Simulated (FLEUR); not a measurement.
**Magnetic state of Os/1 ML Co on Os(0001), fcc site, 2 substrate layers from several starts**

Aim: find out whether Os/1 ML Co on Os(0001), fcc site, 2 substrate layers carries moments, and which collinear order costs least.

Method: PBE; all-electron FLAPW film, Dirac cores, scalar-relativistic bands, in FLEUR MaX-R8.1.

Report form: the programs' logs are mostly left out.

### 1. The starting structure

The cell holds 4 atoms: 3 Os and 1 Co. Its edges and angles: a = 2.734 Å, b = 2.734 Å, c = 20.335 Å, α = 90.0°, β = 90.0°, γ = 120.0°. Pseudomorphic film on a typed substrate lattice, hard-sphere layer spacings, unrelaxed. Vacuum lies along c.

### 2. Order 1, typed as ferro +

The parallel start is the test of whether parallel moments hold.

inpgen writes inp.xml from crystal.txt; cutoffs, mixing, functional, smearing and local orbitals are then set in the file. The k list default-1 (kpts.xml, not shown) is a Γ-centred 12×12×1 mesh; where the ranks do not divide the number of points, some are split in two of half the weight.

The input, inp.xml:

```
<?xml version="1.0" encoding="UTF-8" standalone="no"?>
<fleurInput fleurInputVersion="0.39">
   <comment>
      CoOs3
   </comment>
   <calculationSetup>
      <cutoffs Kmax="3.6" Gmax="10.8" GmaxXC="10.8" numbands="0"/>
      <scfLoop itmax="120" minDistance="0.00002" maxIterBroyd="25" imix="Anderson" alpha="0.03" precondParam="0.0" spinf="2.0" sdNocoIR="T"/>
      <coreElectrons ctail="T" frcor="F" kcrel="0" coretail_lmax="0"/>
      <xcFunctional name="pbe" relativisticCorrections="F"/>
      <magnetism jspins="2"/>
      <soc l_soc="F" theta="0.0" phi="0.0" spav="F"/>
      <expertModes spex="0" secvar="F"/>
      <geometryOptimization l_f="F" forcealpha="1.0" forcemix="BFGS" epsdisp="0.00001" epsforce="0.00001"/>
      <ldaU l_linMix="F" mixParam="0.05" spinf="1.0"/>
   </calculationSetup>
   <cell>
      <bzIntegration valenceElectrons="59.0" mode="hist" fermiSmearingEnergy="0.00183747">
         <kPointListSelection listName="default-1"/>
         <xi:include xmlns:xi="http://www.w3.org/2001/XInclude" href="kpts.xml"> </xi:include>
      </bzIntegration>
      <xi:include xmlns:xi="http://www.w3.org/2001/XInclude" href="sym.xml"> </xi:include>
      <filmLattice scale="1.0" dVac="17.47" dTilda="19.97">
         <bravaisMatrixFilm>
            <row-1>    5.1667001356448914     0.0000000143052268</row-1>
            <row-2>   -2.5833500802096001     4.4744935640505812</row-2>
         </bravaisMatrixFilm>
         <vacuumEnergyParameters vacuum="1" spinUp="-.25" spinDown="-.25"/>
         <vacuumEnergyParameters vacuum="2" spinUp="-.25" spinDown="-.25"/>
      </filmLattice>
   </cell>
   <atomSpecies>
      <species name="Osmium (Os)" element="Os" atomicNumber="76">
         <mtSphere radius="2.35" gridPoints="777" logIncrement="0.017"/>
         <atomicCutoffs lmax="10" lnonsphr="8"/>
         <electronConfig flipSpins="F">
            <coreConfig>(1s1/2) (2s1/2) (2p1/2) (2p3/2) (3s1/2) (3p1/2) (3p3/2) (4s1/2) (3d3/2) (3d5/2) (4p1/2) (4p3/2) (5s1/2) (4d3/2) (4d5/2) (4f5/2) (4f7/2)</coreConfig>
            <valenceConfig>(5p1/2) (5p3/2) (6s1/2) (5d3/2) (5d5/2)</valenceConfig>
            <stateOccupation state="(5d3/2)" spinUp="1.200000" spinDown="1.200000"/>
            <stateOccupation state="(5d5/2)" spinUp="1.800000" spinDown="1.800000"/>
         </electronConfig>
         <energyParameters s="6" p="6" d="5" f="5"/>
         <lo type="SCLO" l="1" n="5" eDeriv="0"/>
      </species>
      <species name="Cobalt (Co2.000" element="Co" atomicNumber="27">
         <mtSphere radius="2.35" gridPoints="777" logIncrement="0.016"/>
         <atomicCutoffs lmax="10" lnonsphr="8"/>
         <electronConfig flipSpins="F">
            <coreConfig>(1s1/2) (2s1/2) (2p1/2) (2p3/2)</coreConfig>
            <valenceConfig>(3s1/2) (3p1/2) (3p3/2) (4s1/2) (3d3/2) (3d5/2)</valenceConfig>
            <stateOccupation state="(3d3/2)" spinUp="1.5" spinDown="1.3"/>
            <stateOccupation state="(3d5/2)" spinUp="3.0" spinDown="1.2"/>
         </electronConfig>
         <energyParameters s="4" p="4" d="3" f="4"/>
         <lo type="SCLO" l="0" n="3" eDeriv="0"/>
         <lo type="SCLO" l="1" n="3" eDeriv="0"/>
      </species>
   </atomSpecies>
   <atomGroups>
      <atomGroup species="Osmium (Os)">
         <filmPos label="                   1">.0000000000 .0000000000 -5.9853690091</filmPos>
         <force calculate="T" relaxXYZ="TTT"/>
      </atomGroup>
      <atomGroup species="Osmium (Os)">
         <filmPos label="                   2">-1.000/3.000 1.000/3.000 -1.9038207639</filmPos>
         <force calculate="T" relaxXYZ="TTT"/>
      </atomGroup>
      <atomGroup species="Cobalt (Co2.000">
         <filmPos label="                   3">1.000/3.000 -1.000/3.000 2.0407741226</filmPos>
         <force calculate="T" relaxXYZ="TTT"/>
      </atomGroup>
      <atomGroup species="Osmium (Os)">
         <filmPos label="                   4">.0000000000 .0000000000 5.9853690091</filmPos>
         <force calculate="T" relaxXYZ="TTT"/>
      </atomGroup>
   </atomGroups>
   <output dos="F" band="F" slice="F">
      <bandDOS minEnergy="-.5*Htr" maxEnergy="0.5*Htr" sigma="0.015" storeEVData="T"/>
      <plotting iplot="0" polar="F">
         <plot TwoD="T" vec1="  1.0  0.0  0.0" vec2="  0.0  1.0  0.0" vec3="  0.0  0.0  1.0" zero="  0.0  0.0 -0.5" file="plot"/>
      </plotting>
      <moessbauerParams electricFieldGradient="F" isomerShift="F" coreHyperfine="F" valenceHyperfine="F"/>
   </output>
</fleurInput>
```

The input, crystal.txt:

```
CoOs3
&input film=T cartesian=F /
2.73409996739  0.00000000757  0.00000000000
-1.36704999025  2.36780002446  0.00000000000
0.00000000000  0.00000000000  1.00000000000
1.8897261246
1.0 1.0 1.0

4
76 0.00000000000  0.00000000000  -5.98536900914
76 0.66666666667  0.33333333333  -1.90382076392
27 0.33333333333  0.66666666667  2.04077412261 : 2.000
76 0.00000000000  0.00000000000  5.98536900914

&kpt div1=12 div2=12 div3=1 gamma=T /
```

The run is started by

```console
> OMP_NUM_THREADS=1 inpgen -f crystal.txt > inpgen.log  # inp.xml is then edited as shown
> OMP_NUM_THREADS=1 mpirun -n 4 fleur_MPI > fleur.log
```

Run time: 2.3 min. Hardware: 4 MPI ranks of Intel Xeon Platinum 8259CL at 2.50GHz (Skylake/Cascade Lake), shared host; peak memory 0.51 GiB; 9.3 min of CPU time.

Spin moment in the muffin-tin sphere by atom:

| atom | spin moment in the muffin-tin sphere (μB) |
| --- | --- |
| Os1 | -0.10 |
| Os2 | -0.06 |
| Co3 | 1.37 |
| Os4 | 0.09 |

Numbers from this step:

```yaml
free_energy: -1448715.2617 eV
program_s_band_gap_on_this_mesh_in_a_metal_only_a_level_spacing: 3.11e-4 eV
magnetization: 1.264 μB
final_state: ferromagnetic, with opposed induced moments
```

After 46 cycles the largest moment stands at 1.37 μB.

### 3. Start 2: antiferro q=(0,1/2,0) +-

Another pattern of signs weighs the neighbour shells otherwise.

This order needs a doubled cell of 8 atoms. The mesh is halved along the doubled vector, so that both cells sample the same points. The k list default-1 (kpts.xml, not shown) is a Γ-centred 12×6×1 mesh.

inp.xml, as its differences from that of step 2:

```diff
@@ -17,3 +17,3 @@
    <cell>
-      <bzIntegration valenceElectrons="59.0" mode="hist" fermiSmearingEnergy="0.00183747">
+      <bzIntegration valenceElectrons="118.0" mode="hist" fermiSmearingEnergy="0.00183747">
          <kPointListSelection listName="default-1"/>
@@ -24,4 +24,4 @@
          <bravaisMatrixFilm>
-            <row-1>    5.1667001356448914     0.0000000143052268</row-1>
-            <row-2>   -2.5833500802096001     4.4744935640505812</row-2>
+            <row-1>    5.1667001972688604     0.0000000000000000</row-1>
+            <row-2>   -5.1667001972688604     8.9489870356557599</row-2>
          </bravaisMatrixFilm>
@@ -57,2 +57,15 @@
       </species>
+      <species name="Cobalt (Co-2.000" element="Co" atomicNumber="27">
+         <mtSphere radius="2.35" gridPoints="777" logIncrement="0.016"/>
+         <atomicCutoffs lmax="10" lnonsphr="8"/>
+         <electronConfig flipSpins="F">
+            <coreConfig>(1s1/2) (2s1/2) (2p1/2) (2p3/2)</coreConfig>
+            <valenceConfig>(3s1/2) (3p1/2) (3p3/2) (4s1/2) (3d3/2) (3d5/2)</valenceConfig>
+            <stateOccupation state="(3d3/2)" spinUp="1.3" spinDown="1.5"/>
+            <stateOccupation state="(3d5/2)" spinUp="1.2" spinDown="3.0"/>
+         </electronConfig>
+         <energyParameters s="4" p="4" d="3" f="4"/>
+         <lo type="SCLO" l="0" n="3" eDeriv="0"/>
+         <lo type="SCLO" l="1" n="3" eDeriv="0"/>
+      </species>
    </atomSpecies>
@@ -64,3 +77,11 @@
       <atomGroup species="Osmium (Os)">
-         <filmPos label="                   2">-1.000/3.000 1.000/3.000 -1.9038207639</filmPos>
+         <filmPos label="                   2">.0000000000 1.000/2.000 -5.9853690091</filmPos>
+         <force calculate="T" relaxXYZ="TTT"/>
+      </atomGroup>
+      <atomGroup species="Osmium (Os)">
+         <filmPos label="                   3">-1.000/3.000 1.000/6.000 -1.9038207639</filmPos>
+         <force calculate="T" relaxXYZ="TTT"/>
+      </atomGroup>
+      <atomGroup species="Osmium (Os)">
+         <filmPos label="                   4">-1.000/3.000 -1.000/3.000 -1.9038207639</filmPos>
          <force calculate="T" relaxXYZ="TTT"/>
@@ -68,3 +89,7 @@
       <atomGroup species="Cobalt (Co2.000">
-         <filmPos label="                   3">1.000/3.000 -1.000/3.000 2.0407741226</filmPos>
+         <filmPos label="                   5">1.000/3.000 1.000/3.000 2.0407741226</filmPos>
+         <force calculate="T" relaxXYZ="TTT"/>
+      </atomGroup>
+      <atomGroup species="Cobalt (Co-2.000">
+         <filmPos label="                   6">1.000/3.000 -1.000/6.000 2.0407741226</filmPos>
          <force calculate="T" relaxXYZ="TTT"/>
@@ -72,3 +97,7 @@
       <atomGroup species="Osmium (Os)">
-         <filmPos label="                   4">.0000000000 .0000000000 5.9853690091</filmPos>
+         <filmPos label="                   7">.0000000000 .0000000000 5.9853690091</filmPos>
+         <force calculate="T" relaxXYZ="TTT"/>
+      </atomGroup>
+      <atomGroup species="Osmium (Os)">
+         <filmPos label="                   8">.0000000000 1.000/2.000 5.9853690091</filmPos>
          <force calculate="T" relaxXYZ="TTT"/>
```

The input, crystal.txt:

```
CoOs3
&input film=T cartesian=F /
2.73410000000  0.00000000000  0.00000000000
-2.73410000000  4.73560000000  0.00000000000
0.00000000000  0.00000000000  1.00000000000
1.8897261246
1.0 1.0 1.0

8
76 0.00000000000  0.00000000000  -5.98536900914
76 0.00000000000  0.50000000000  -5.98536900914
76 0.66666650000  0.16666650000  -1.90382076392
76 0.66666650000  0.66666650000  -1.90382076392
27 0.33333350000  0.33333350000  2.04077412261 : 2.000
27 0.33333350000  0.83333350000  2.04077412261 : -2.000
76 0.00000000000  0.00000000000  5.98536900914
76 0.00000000000  0.50000000000  5.98536900914

&kpt div1=12 div2=6 div3=1 gamma=T /
```

Run time: 33 min. Hardware: 4 MPI ranks; peak memory 3.1 GiB.

Spin moment in the muffin-tin sphere by atom:

| atom | spin moment in the muffin-tin sphere (μB) |
| --- | --- |
| Os1 | -0.020 |
| Os2 | 0.020 |
| Os3 | 0.012 |
| Os4 | -0.012 |
| Co5 | 0.892 |
| Co6 | -0.892 |
| Os7 | -0.068 |
| Os8 | 0.068 |

This step gave:

* free energy: -2897430.4032 eV
* program's band gap on this mesh (in a metal only a level spacing): 3.90e-9 eV
* magnetization: 0 μB
* final state: antiferromagnetic

It lies 60.1 meV a seeded atom over the first start, and its largest moment is 0.892 μB against 1.37 μB.

### 4. Order 3, typed as no spin polarisation

Without spin polarisation no moment can form, so the difference from the other runs is what forming moments gains.

The k list default-1 (kpts.xml, not shown) is a Γ-centred 12×12×1 mesh.

The input, inp.xml:

```
<?xml version="1.0" encoding="UTF-8" standalone="no"?>
<fleurInput fleurInputVersion="0.39">
   <comment>
      CoOs3
   </comment>
   <calculationSetup>
      <cutoffs Kmax="3.6" Gmax="10.8" GmaxXC="10.8" numbands="0"/>
      <scfLoop itmax="120" minDistance="0.00002" maxIterBroyd="25" imix="Anderson" alpha="0.03" precondParam="0.0" spinf="2.0" sdNocoIR="T"/>
      <coreElectrons ctail="T" frcor="F" kcrel="0" coretail_lmax="0"/>
      <xcFunctional name="pbe" relativisticCorrections="F"/>
      <magnetism jspins="1"/>
      <soc l_soc="F" theta="0.0" phi="0.0" spav="F"/>
      <expertModes spex="0" secvar="F"/>
      <geometryOptimization l_f="F" forcealpha="1.0" forcemix="BFGS" epsdisp="0.00001" epsforce="0.00001"/>
      <ldaU l_linMix="F" mixParam="0.05" spinf="1.0"/>
   </calculationSetup>
   <cell>
      <bzIntegration valenceElectrons="59.0" mode="hist" fermiSmearingEnergy="0.00183747">
         <kPointListSelection listName="default-1"/>
         <xi:include xmlns:xi="http://www.w3.org/2001/XInclude" href="kpts.xml"> </xi:include>
      </bzIntegration>
      <xi:include xmlns:xi="http://www.w3.org/2001/XInclude" href="sym.xml"> </xi:include>
      <filmLattice scale="1.0" dVac="17.47" dTilda="19.97">
         <bravaisMatrixFilm>
            <row-1>    5.1667001356448914     0.0000000143052268</row-1>
            <row-2>   -2.5833500802096001     4.4744935640505812</row-2>
         </bravaisMatrixFilm>
         <vacuumEnergyParameters vacuum="1" spinUp="-.25" spinDown="-.25"/>
         <vacuumEnergyParameters vacuum="2" spinUp="-.25" spinDown="-.25"/>
      </filmLattice>
   </cell>
   <atomSpecies>
      <species name="Osmium (Os)" element="Os" atomicNumber="76">
         <mtSphere radius="2.35" gridPoints="777" logIncrement="0.017"/>
         <atomicCutoffs lmax="10" lnonsphr="8"/>
         <electronConfig flipSpins="F">
            <coreConfig>(1s1/2) (2s1/2) (2p1/2) (2p3/2) (3s1/2) (3p1/2) (3p3/2) (4s1/2) (3d3/2) (3d5/2) (4p1/2) (4p3/2) (5s1/2) (4d3/2) (4d5/2) (4f5/2) (4f7/2)</coreConfig>
            <valenceConfig>(5p1/2) (5p3/2) (6s1/2) (5d3/2) (5d5/2)</valenceConfig>
            <stateOccupation state="(5d3/2)" spinUp="1.200000" spinDown="1.200000"/>
            <stateOccupation state="(5d5/2)" spinUp="1.800000" spinDown="1.800000"/>
         </electronConfig>
         <energyParameters s="6" p="6" d="5" f="5"/>
         <lo type="SCLO" l="1" n="5" eDeriv="0"/>
      </species>
      <species name="Cobalt (Co)" element="Co" atomicNumber="27">
         <mtSphere radius="2.35" gridPoints="777" logIncrement="0.016"/>
         <atomicCutoffs lmax="10" lnonsphr="8"/>
         <electronConfig flipSpins="F">
            <coreConfig>(1s1/2) (2s1/2) (2p1/2) (2p3/2)</coreConfig>
            <valenceConfig>(3s1/2) (3p1/2) (3p3/2) (4s1/2) (3d3/2) (3d5/2)</valenceConfig>
            <stateOccupation state="(3d3/2)" spinUp="1.400000" spinDown="1.400000"/>
            <stateOccupation state="(3d5/2)" spinUp="2.100000" spinDown="2.100000"/>
         </electronConfig>
         <energyParameters s="4" p="4" d="3" f="4"/>
         <lo type="SCLO" l="0" n="3" eDeriv="0"/>
         <lo type="SCLO" l="1" n="3" eDeriv="0"/>
      </species>
   </atomSpecies>
   <atomGroups>
      <atomGroup species="Osmium (Os)">
         <filmPos label="                   1">.0000000000 .0000000000 -5.9853690091</filmPos>
         <force calculate="T" relaxXYZ="TTT"/>
      </atomGroup>
      <atomGroup species="Osmium (Os)">
         <filmPos label="                   2">-1.000/3.000 1.000/3.000 -1.9038207639</filmPos>
         <force calculate="T" relaxXYZ="TTT"/>
      </atomGroup>
      <atomGroup species="Cobalt (Co)">
         <filmPos label="                   3">1.000/3.000 -1.000/3.000 2.0407741226</filmPos>
         <force calculate="T" relaxXYZ="TTT"/>
      </atomGroup>
      <atomGroup species="Osmium (Os)">
         <filmPos label="                   4">.0000000000 .0000000000 5.9853690091</filmPos>
         <force calculate="T" relaxXYZ="TTT"/>
      </atomGroup>
   </atomGroups>
   <output dos="F" band="F" slice="F">
      <bandDOS minEnergy="-.5*Htr" maxEnergy="0.5*Htr" sigma="0.015" storeEVData="T"/>
      <plotting iplot="0" polar="F">
         <plot TwoD="T" vec1="  1.0  0.0  0.0" vec2="  0.0  1.0  0.0" vec3="  0.0  0.0  1.0" zero="  0.0  0.0 -0.5" file="plot"/>
      </plotting>
      <moessbauerParams electricFieldGradient="F" isomerShift="F" coreHyperfine="F" valenceHyperfine="F"/>
   </output>
</fleurInput>
```

The input, crystal.txt:

```
CoOs3
&input film=T cartesian=F /
2.73409996739  0.00000000757  0.00000000000
-1.36704999025  2.36780002446  0.00000000000
0.00000000000  0.00000000000  1.00000000000
1.8897261246
1.0 1.0 1.0

4
76 0.00000000000  0.00000000000  -5.98536900914
76 0.66666666667  0.33333333333  -1.90382076392
27 0.33333333333  0.66666666667  2.04077412261
76 0.00000000000  0.00000000000  5.98536900914

&kpt div1=12 div2=12 div3=1 gamma=T /
```

Run time: 59 s. Hardware: 4 MPI ranks; peak memory 0.4 GiB; 3.9 min of CPU time.

Read from the output:

```
free energy                                                       : -1448715.1872 eV
program's band gap on this mesh (in a metal only a level spacing) : 0.01222 eV
final state                                                       : non-magnetic (no spin polarisation)
```

It lies 74.5 meV a seeded atom over the first start.

### 5. A faulty input

An input with a fault is tried, to see how the program answers.

inp.xml, as its differences from that of step 2:

```diff
@@ -7,3 +7,3 @@
       <cutoffs Kmax="3.6" Gmax="10.8" GmaxXC="10.8" numbands="0"/>
-      <scfLoop itmax="120" minDistance="0.00002" maxIterBroyd="25" imix="Anderson" alpha="0.03" precondParam="0.0" spinf="2.0" sdNocoIR="T"/>
+      <scfLoop itmax="60" minDistance="0.00002" maxIterBroyd="25" imix="Anderson" alpha="small" precondParam="0.0" spinf="2.0" sdNocoIR="T"/>
       <coreElectrons ctail="T" frcor="F" kcrel="0" coretail_lmax="0"/>
```

crystal.txt is that of step 2.

Elapsed: 2.7 s, on 4 MPI ranks; peak memory 0.14 GiB.

The program refused the input before any cycle.

The program's message: “Error in expression:Unknown character string found: small”

The fault in the input: a word for a number.

The field takes a number or an expression of known constants, and this word is neither.

### 6. Energies of the orders

Free energies are divided by the number of seeded atoms, so that cells of unlike size compare. Wavevectors q in the names are fractions of the primitive cell's reciprocal vectors.

Orders:

| start | final state | typed order kept | energy over the lowest (meV a seeded atom) | largest sphere moment (μB) | net moment (μB a primitive cell) | mesh matched | CPU time (s) |
| --- | --- | --- | --- | --- | --- | --- | --- |
| ferro + | ferromagnetic, with opposed induced moments | yes | 0 | 1.366 | 1.264 | yes | 555.5 |
| antiferro q=(0,1/2,0) +- | antiferromagnetic | yes | 60.08 | 0.8924 | 0 | yes | 7802 |
| no spin polarisation | non-magnetic | - | 74.55 | 0 | 0 | yes | 235.9 |

(Part 1 of 2 ends here.)

[Logs and program files are shortened in this print: banners, set-up blocks, solver, clock and traceback lines can be left out without a mark of their own.]

[Logs are printed without paths, hosts, clocks, repeated set-up lines and the standing remarks that a program may print on its own settings, such as how far it seeks lower states.]

[Hosts, paths, dates, database ids (printed as entryN), source tags and the programs' standing remarks are cut or masked in the printed files.]

[Where a cell is said to come from a database of computed structures, the database is the Materials Project.]
